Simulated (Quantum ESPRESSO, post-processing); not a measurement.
# 1T-CdI2, 1 layer: a series in biaxial strain, part 7 of 7

What law, if any, do the results for 1T-CdI2, 1 layer follow against biaxial strain?

Quantum ESPRESSO 7.5; plane-wave DFT, PBE, GBRV ultrasoft pseudopotentials.

So far. Step 9 (Relaxation with pw.x, 3 %): The relaxation lowers the energy by 4 meV an atom.

## 11. Relaxation with pw.x, 4 %

m8.relax.in reads:

```
&control
  prefix = 'm8.relax'
  outdir = './out'
  pseudo_dir = './pseudo'
  nstep = 40
  forc_conv_thr = 0.0003
  calculation = 'relax'
  tstress = .true.
/
&system
  ibrav = 0
  nat = 3
  ntyp = 2
  ecutwfc = 50
  ecutrho = 250
  occupations = 'smearing'
  smearing = 'fd'
  degauss = 0.002
/
&electrons
  conv_thr = 1e-09
  mixing_beta = 0.4
  electron_maxstep = 120
  mixing_mode = 'plain'
/
&ions
/
ATOMIC_SPECIES
  I   126.9045  i_pbe_v1.uspp.F.UPF
  Cd  112.4140  cd_pbe_v1.uspp.F.UPF
CELL_PARAMETERS angstrom
  4.48813410968000 0.00000000000000 0.00000000000000
  -2.24406705536000 3.88683815520000 0.00000000000000
  0.00000000000000 0.00000000000000 17.42293265800000
ATOMIC_POSITIONS crystal
  I   0.666666666700 0.333333333300 0.400783092900
  Cd  0.000000000000 0.000000000000 0.500000000000
  I   0.333333333300 0.666666666700 0.599216907100
K_POINTS automatic
  12 12 1 0 0 0
```

The run is started by

```console
> OMP_NUM_THREADS=1 mpirun -n 4 pw.x -nk 4 -in m8.relax.in > m8.relax.out
```

What it wrote:

```text
[banner, memory and clock lines left out]
Program PWSCF v.7.5 starts
[...]
Message from routine setup:
[...]
number of electrons       =        26.00
     number of Kohn-Sham states=           17
     kinetic-energy cutoff     =      50.0000  Ry
     charge density cutoff     =     250.0000  Ry
[...]
number of k points=    19  Fermi-Dirac smearing, width (Ry)=  0.0020
[...]
Dense  grid:   136881 G-vectors     FFT dimensions: (  45,  45, 180)
[...]
negative rho (up, down):  2.335E-02 0.000E+00
     Starting wfcs are   17 randomized atomic wfcs
[...]
negative rho (up, down):  2.304E-02 0.000E+00
[...]
estimated scf accuracy    <       0.03042853 Ry
[...]
negative rho (up, down):  2.308E-02 0.000E+00
[...]
estimated scf accuracy    <       0.00473511 Ry
[...]
negative rho (up, down):  2.315E-02 0.000E+00
[...]
estimated scf accuracy    <       0.00112983 Ry
[...]
negative rho (up, down):  2.319E-02 0.000E+00
[...]
estimated scf accuracy    <       0.00016928 Ry
[...]
negative rho (up, down):  2.320E-02 0.000E+00
[...]
estimated scf accuracy    <       0.00000789 Ry
[...]
negative rho (up, down):  2.321E-02 0.000E+00
[...]
estimated scf accuracy    <       0.00000181 Ry
[...]
negative rho (up, down):  2.321E-02 0.000E+00
[...]
estimated scf accuracy    <       0.00000025 Ry
[...]
negative rho (up, down):  2.321E-02 0.000E+00
[...]
estimated scf accuracy    <       0.00000003 Ry
[...]
negative rho (up, down):  2.321E-02 0.000E+00
[...]
estimated scf accuracy    <       0.00000003 Ry
[...]
negative rho (up, down):  2.321E-02 0.000E+00
[...]
the Fermi energy is    -1.3347 ev
!    total energy              =    -246.15151518 Ry
     estimated scf accuracy    <          4.9E-10 Ry
     smearing contrib. (-TS)   =      -0.00000000 Ry
     internal energy E=F+TS    =    -246.15151518 Ry
[...]
one-electron contribution =    -432.21024160 Ry
     hartree contribution      =     226.28369300 Ry
     xc contribution           =    -136.09138469 Ry
     ewald contribution        =      95.86641811 Ry
     convergence has been achieved in  10 iterations
     negative rho (up, down):  2.321E-02 0.000E+00
[...]
Total force =     0.015632     Total SCF correction =     0.000053
[...]
negative rho (up, down):  2.321E-02 0.000E+00
[...]
negative rho (up, down):  2.321E-02 0.000E+00
[...]
negative rho (up, down):  2.321E-02 0.000E+00
[...]
estimated scf accuracy    <       0.00000153 Ry
[...]
negative rho (up, down):  2.321E-02 0.000E+00
[...]
estimated scf accuracy    <       0.00000030 Ry
[...]
negative rho (up, down):  2.321E-02 0.000E+00
[...]
estimated scf accuracy    <       0.00000008 Ry
[...]
negative rho (up, down):  2.321E-02 0.000E+00
[...]
estimated scf accuracy    <          3.5E-09 Ry
[...]
negative rho (up, down):  2.321E-02 0.000E+00
[...]
the Fermi energy is    -1.3313 ev
!    total energy              =    -246.15175032 Ry
     estimated scf accuracy    <          3.4E-10 Ry
     smearing contrib. (-TS)   =      -0.00000000 Ry
     internal energy E=F+TS    =    -246.15175032 Ry
[...]
one-electron contribution =    -432.95167144 Ry
     hartree contribution      =     226.65402868 Ry
     xc contribution           =    -136.09422110 Ry
     ewald contribution        =      96.24011355 Ry
     convergence has been achieved in   5 iterations
     negative rho (up, down):  2.321E-02 0.000E+00
[...]
Total force =     0.014450     Total SCF correction =     0.000028
[...]
negative rho (up, down):  2.321E-02 0.000E+00
[...]
WARNING: bfgs curvature condition failed, Theta= 0.865
[...]
negative rho (up, down):  2.321E-02 0.000E+00
[...]
negative rho (up, down):  2.321E-02 0.000E+00
[...]
estimated scf accuracy    <       0.00000195 Ry
[...]
negative rho (up, down):  2.321E-02 0.000E+00
[...]
estimated scf accuracy    <       0.00000037 Ry
[...]
negative rho (up, down):  2.321E-02 0.000E+00
[...]
estimated scf accuracy    <       0.00000010 Ry
[...]
negative rho (up, down):  2.321E-02 0.000E+00
[...]
estimated scf accuracy    <          4.2E-09 Ry
[...]
negative rho (up, down):  2.321E-02 0.000E+00
[...]
estimated scf accuracy    <          4.1E-10 Ry
[...]
negative rho (up, down):  2.321E-02 0.000E+00
[...]
estimated scf accuracy    <          3.0E-11 Ry
[...]
negative rho (up, down):  2.321E-02 0.000E+00
[...]
the Fermi energy is    -1.3279 ev
!    total energy              =    -246.15198764 Ry
     estimated scf accuracy    <          2.3E-12 Ry
     smearing contrib. (-TS)   =      -0.00000000 Ry
     internal energy E=F+TS    =    -246.15198764 Ry
[...]
one-electron contribution =    -433.76787339 Ry
     hartree contribution      =     227.06206527 Ry
     xc contribution           =    -136.09740332 Ry
     ewald contribution        =      96.65122380 Ry
     convergence has been achieved in   7 iterations
     negative rho (up, down):  2.321E-02 0.000E+00
[...]
Total force =     0.013153     Total SCF correction =     0.000001
[...]
negative rho (up, down):  2.321E-02 0.000E+00
[...]
negative rho (up, down):  2.322E-02 0.000E+00
[...]
negative rho (up, down):  2.322E-02 0.000E+00
[...]
estimated scf accuracy    <       0.00000418 Ry
[...]
negative rho (up, down):  2.322E-02 0.000E+00
[...]
estimated scf accuracy    <       0.00000081 Ry
[...]
negative rho (up, down):  2.322E-02 0.000E+00
[...]
estimated scf accuracy    <       0.00000022 Ry
[...]
negative rho (up, down):  2.322E-02 0.000E+00
[...]
estimated scf accuracy    <          9.4E-09 Ry
[...]
negative rho (up, down):  2.322E-02 0.000E+00
[...]
estimated scf accuracy    <          1.0E-09 Ry
[...]
negative rho (up, down):  2.322E-02 0.000E+00
[...]
estimated scf accuracy    <          4.3E-11 Ry
[...]
negative rho (up, down):  2.322E-02 0.000E+00
[...]
the Fermi energy is    -1.3230 ev
!    total energy              =    -246.15230168 Ry
     estimated scf accuracy    <          5.2E-12 Ry
     smearing contrib. (-TS)   =      -0.00000000 Ry
     internal energy E=F+TS    =    -246.15230168 Ry
[...]
one-electron contribution =    -434.99178678 Ry
     hartree contribution      =     227.67371197 Ry
     xc contribution           =    -136.10219315 Ry
     ewald contribution        =      97.26796628 Ry
     convergence has been achieved in   7 iterations
     negative rho (up, down):  2.322E-02 0.000E+00
[...]
Total force =     0.011192     Total SCF correction =     0.000002
[...]
negative rho (up, down):  2.322E-02 0.000E+00
[...]
negative rho (up, down):  2.323E-02 0.000E+00
[...]
negative rho (up, down):  2.323E-02 0.000E+00
[...]
estimated scf accuracy    <       0.00000899 Ry
[...]
negative rho (up, down):  2.323E-02 0.000E+00
[...]
estimated scf accuracy    <       0.00000174 Ry
[...]
negative rho (up, down):  2.323E-02 0.000E+00
[...]
estimated scf accuracy    <       0.00000045 Ry
[...]
negative rho (up, down):  2.323E-02 0.000E+00
[...]
estimated scf accuracy    <       0.00000002 Ry
[...]
negative rho (up, down):  2.323E-02 0.000E+00
[...]
estimated scf accuracy    <          1.8E-09 Ry
[...]
negative rho (up, down):  2.323E-02 0.000E+00
[...]
estimated scf accuracy    <          1.6E-10 Ry
[...]
negative rho (up, down):  2.323E-02 0.000E+00
[...]
the Fermi energy is    -1.3165 ev
!    total energy              =    -246.15267693 Ry
     estimated scf accuracy    <          1.4E-11 Ry
     smearing contrib. (-TS)   =      -0.00000000 Ry
     internal energy E=F+TS    =    -246.15267693 Ry
[...]
one-electron contribution =    -436.82737376 Ry
     hartree contribution      =     228.59094071 Ry
     xc contribution           =    -136.10945981 Ry
     ewald contribution        =      98.19321593 Ry
     convergence has been achieved in   7 iterations
     negative rho (up, down):  2.323E-02 0.000E+00
[...]
Total force =     0.008196     Total SCF correction =     0.000003
[...]
negative rho (up, down):  2.323E-02 0.000E+00
[...]
negative rho (up, down):  2.324E-02 0.000E+00
[...]
negative rho (up, down):  2.324E-02 0.000E+00
[...]
estimated scf accuracy    <       0.00001944 Ry
[...]
negative rho (up, down):  2.324E-02 0.000E+00
[...]
estimated scf accuracy    <       0.00000385 Ry
[...]
negative rho (up, down):  2.324E-02 0.000E+00
[...]
estimated scf accuracy    <       0.00000098 Ry
[...]
negative rho (up, down):  2.324E-02 0.000E+00
[...]
estimated scf accuracy    <       0.00000004 Ry
[...]
negative rho (up, down):  2.324E-02 0.000E+00
[...]
estimated scf accuracy    <          4.5E-09 Ry
[...]
negative rho (up, down):  2.324E-02 0.000E+00
[...]
estimated scf accuracy    <          2.2E-10 Ry
[...]
negative rho (up, down):  2.324E-02 0.000E+00
[...]
the Fermi energy is    -1.3086 ev
!    total energy              =    -246.15301870 Ry
     estimated scf accuracy    <          3.1E-11 Ry
     smearing contrib. (-TS)   =      -0.00000000 Ry
     internal energy E=F+TS    =    -246.15301870 Ry
[...]
one-electron contribution =    -439.57986090 Ry
     hartree contribution      =     229.96612142 Ry
     xc contribution           =    -136.12054653 Ry
     ewald contribution        =      99.58126732 Ry
     convergence has been achieved in   7 iterations
     negative rho (up, down):  2.324E-02 0.000E+00
[...]
Total force =     0.003545     Total SCF correction =     0.000003
[...]
negative rho (up, down):  2.324E-02 0.000E+00
[...]
negative rho (up, down):  2.325E-02 0.000E+00
[...]
negative rho (up, down):  2.325E-02 0.000E+00
[...]
estimated scf accuracy    <       0.00001063 Ry
[...]
negative rho (up, down):  2.325E-02 0.000E+00
[...]
estimated scf accuracy    <       0.00000216 Ry
[...]
negative rho (up, down):  2.325E-02 0.000E+00
[...]
estimated scf accuracy    <       0.00000051 Ry
[...]
negative rho (up, down):  2.325E-02 0.000E+00
[...]
estimated scf accuracy    <       0.00000002 Ry
[...]
negative rho (up, down):  2.325E-02 0.000E+00
[...]
estimated scf accuracy    <          1.8E-09 Ry
[...]
negative rho (up, down):  2.325E-02 0.000E+00
[...]
estimated scf accuracy    <          3.0E-10 Ry
[...]
negative rho (up, down):  2.325E-02 0.000E+00
[...]
the Fermi energy is    -1.3039 ev
!    total energy              =    -246.15309413 Ry
     estimated scf accuracy    <          2.3E-11 Ry
     smearing contrib. (-TS)   =      -0.00000000 Ry
     internal energy E=F+TS    =    -246.15309413 Ry
[...]
one-electron contribution =    -441.67739513 Ry
     hartree contribution      =     231.01389058 Ry
     xc contribution           =    -136.12914987 Ry
     ewald contribution        =     100.63956029 Ry
     convergence has been achieved in   7 iterations
     negative rho (up, down):  2.325E-02 0.000E+00
[...]
Total force =     0.000153     Total SCF correction =     0.000004
[...]
negative rho (up, down):  2.325E-02 0.000E+00
[...]
```

The job ended after 2.8 min (4 MPI ranks of Arm Neoverse V1, shared host; peak memory 0.91 GiB; 11 min of CPU time).

The steps of the relaxation:

| step | energy less that of the first step (eV) | largest force (eV/Å) |
| --- | --- | --- |
| 1 | 0.0000 | 0.2842 |
| 2 | -0.0032 | 0.2627 |
| 3 | -0.0064 | 0.2391 |
| 4 | -0.0107 | 0.2035 |
| 5 | -0.0158 | 0.1490 |
| 6 | -0.0205 | 0.0645 |
| 7 | -0.0215 | 0.0028 |

The atoms that moved most (Å):

| atom | dx | dy | dz | length |
| --- | --- | --- | --- | --- |
| I1 | 0.000 | 0.000 | 0.075 | 0.075 |
| I3 | 0.000 | 0.000 | -0.075 | 0.075 |

The relaxed structure:

```xyz
3
Lattice="4.4881 0.0000 0.0000 -2.2441 3.8868 0.0000 0.0000 0.0000 17.4229" Properties=species:S:1:pos:R:3
I     2.2441    1.2956    7.0575
Cd    0.0000    0.0000    8.7115
I     0.0000    2.5912   10.3654
```

The relaxation lowers the energy by 7 meV an atom.

This step gave:

| Property | Result |
| --- | --- |
| free energy | -3349.0835 eV |
| Fermi energy | -1.304 eV |

## 12. Ground state, 4 %

m8.scf.in reads:

```
&control
  prefix = 'm8.scf'
  outdir = './out'
  pseudo_dir = './pseudo'
  calculation = 'scf'
  tprnfor = .true.
/
&system
  ibrav = 0
  nat = 3
  ntyp = 2
  ecutwfc = 40
  ecutrho = 200
  occupations = 'smearing'
  smearing = 'fd'
  degauss = 0.002
  nbnd = 17
/
&electrons
  conv_thr = 1e-09
  mixing_beta = 0.4
  electron_maxstep = 120
  mixing_mode = 'plain'
/
ATOMIC_SPECIES
  I   126.9045  i_pbe_v1.uspp.F.UPF
  Cd  112.4140  cd_pbe_v1.uspp.F.UPF
CELL_PARAMETERS angstrom
  4.48813410968000 0.00000000000000 0.00000000000000
  -2.24406705536000 3.88683815520000 0.00000000000000
  0.00000000000000 0.00000000000000 17.42293265800000
ATOMIC_POSITIONS crystal
  I   0.666666666700 0.333333333300 0.405069486500
  Cd  0.000000000000 0.000000000000 0.500000000000
  I   0.333333333300 0.666666666700 0.594930513500
K_POINTS automatic
  12 12 1 0 0 0
```

The run is started by

```console
> OMP_NUM_THREADS=1 mpirun -n 4 pw.x -nk 4 -in m8.scf.in > m8.scf.out
```

What it wrote:

```text
[banner, memory and clock lines left out]
Program PWSCF v.7.5 starts
[...]
Message from routine setup:
[...]
number of electrons       =        26.00
     number of Kohn-Sham states=           17
     kinetic-energy cutoff     =      40.0000  Ry
     charge density cutoff     =     200.0000  Ry
[...]
number of k points=    19  Fermi-Dirac smearing, width (Ry)=  0.0020
[...]
Dense  grid:    97919 G-vectors     FFT dimensions: (  40,  40, 150)
[...]
negative rho (up, down):  2.253E-02 0.000E+00
     Starting wfcs are   17 randomized atomic wfcs
[...]
negative rho (up, down):  2.219E-02 0.000E+00
[...]
estimated scf accuracy    <       0.02993235 Ry
[...]
negative rho (up, down):  2.219E-02 0.000E+00
[...]
estimated scf accuracy    <       0.00446947 Ry
[...]
negative rho (up, down):  2.223E-02 0.000E+00
[...]
estimated scf accuracy    <       0.00108770 Ry
[...]
negative rho (up, down):  2.224E-02 0.000E+00
[...]
estimated scf accuracy    <       0.00014102 Ry
[...]
negative rho (up, down):  2.224E-02 0.000E+00
[...]
estimated scf accuracy    <       0.00000665 Ry
[...]
negative rho (up, down):  2.225E-02 0.000E+00
[...]
estimated scf accuracy    <       0.00000128 Ry
[...]
negative rho (up, down):  2.225E-02 0.000E+00
[...]
estimated scf accuracy    <       0.00000021 Ry
[...]
negative rho (up, down):  2.225E-02 0.000E+00
[...]
estimated scf accuracy    <       0.00000003 Ry
[...]
negative rho (up, down):  2.225E-02 0.000E+00
[...]
estimated scf accuracy    <       0.00000003 Ry
[...]
negative rho (up, down):  2.225E-02 0.000E+00
[...]
the Fermi energy is    -1.3042 ev
!    total energy              =    -246.15221806 Ry
     estimated scf accuracy    <          1.7E-10 Ry
     smearing contrib. (-TS)   =      -0.00000000 Ry
     internal energy E=F+TS    =    -246.15221806 Ry
[...]
one-electron contribution =    -441.67591962 Ry
     hartree contribution      =     231.01313532 Ry
     xc contribution           =    -136.12899404 Ry
     ewald contribution        =     100.63956028 Ry
     convergence has been achieved in  10 iterations
     negative rho (up, down):  2.225E-02 0.000E+00
[...]
Total force =     0.000162     Total SCF correction =     0.000029
[...]
```

The job ended after 23 s (4 MPI ranks; peak memory 0.69 GiB; 91 s of CPU time).

This step gave:

* free energy: -3349.0715 eV
* valence top, on the run's zero: -2.939 eV
* conduction bottom, on the run's zero: -0.3851 eV
* gap by band count: 2.554 eV

## 13. The series side by side

The series in one table, energies over the lowest:

| biaxial strain | energy (eV) | gap along the path (eV) | upper vacuum level over the valence top of the mesh (eV) | lower vacuum level over that top (eV) |
| --- | --- | --- | --- | --- |
| -4 % | 0.0692 | 2.23 | 6.053 | 6.053 |
| -3 % | 0.0401 | 2.297 | 6.146 | 6.146 |
| -2 % | 0.0192 | 2.359 | 6.235 | 6.235 |
| -1 % | 0.0060 | 2.412 | 6.315 | 6.315 |
| 0 % | 0.0000 | 2.453 | 6.388 | 6.388 |
| 1 % | 0.0006 | 2.489 | 6.456 | 6.456 |
| 2 % | 0.0074 | 2.517 | 6.515 | 6.515 |
| 3 % | 0.0200 | 2.539 | 6.565 | 6.565 |
| 4 % | 0.0380 | 2.554 | 6.612 | 6.612 |

## 14. By hand

A parabola through the energies within ±2 % has E = 33.27 eV × ε² -0.292 eV × ε; for the curvature, over A = 16.129 Å² this is 33.27 × 1/16.129 × 16.02 = 33 N/m.

## 15. What came out

```json
{
 "C11 + C12": "33 N/m",
 "gap along the path, at -4 % and at 4 %": "2.23, 2.55 eV",
 "upper vacuum level over the valence top of the mesh, at -4 % and at 4 %": "6.05, 6.61 eV",
 "lower vacuum level over that top, at -4 % and at 4 %": "6.05, 6.61 eV"
}
```

The series holds 9 members; C11 + C12: 33 N/m (PBE, GBRV ultrasoft). The energy is lowest at +0.4 % strain. From -4 % to 4 % the gap along the path rises from 2.23 to 2.55 eV. From -4 % to 4 % the upper vacuum level over the valence top of the mesh rises from 6.05 to 6.61 eV. From -4 % to 4 % the lower vacuum level over that top rises from 6.05 to 6.61 eV. Semilocal gaps are too small; the 1×1 cell can't ripple over many cells under compression as a free sheet would. No spin-orbit coupling.

[Logs are printed without paths, hosts, clocks, repeated set-up lines and the standing remarks that a program may print on its own settings, such as how far it seeks lower states.]

[Hosts, paths, dates, database ids (printed as entryN), source tags and the programs' standing remarks are cut or masked in the printed files.]

[Maps of the electrostatic potential energy from the unnamed code leave out the sawtooth potential of an applied field or a dipole correction, so their vacuum need not be flat; planar profiles and work functions include it.]
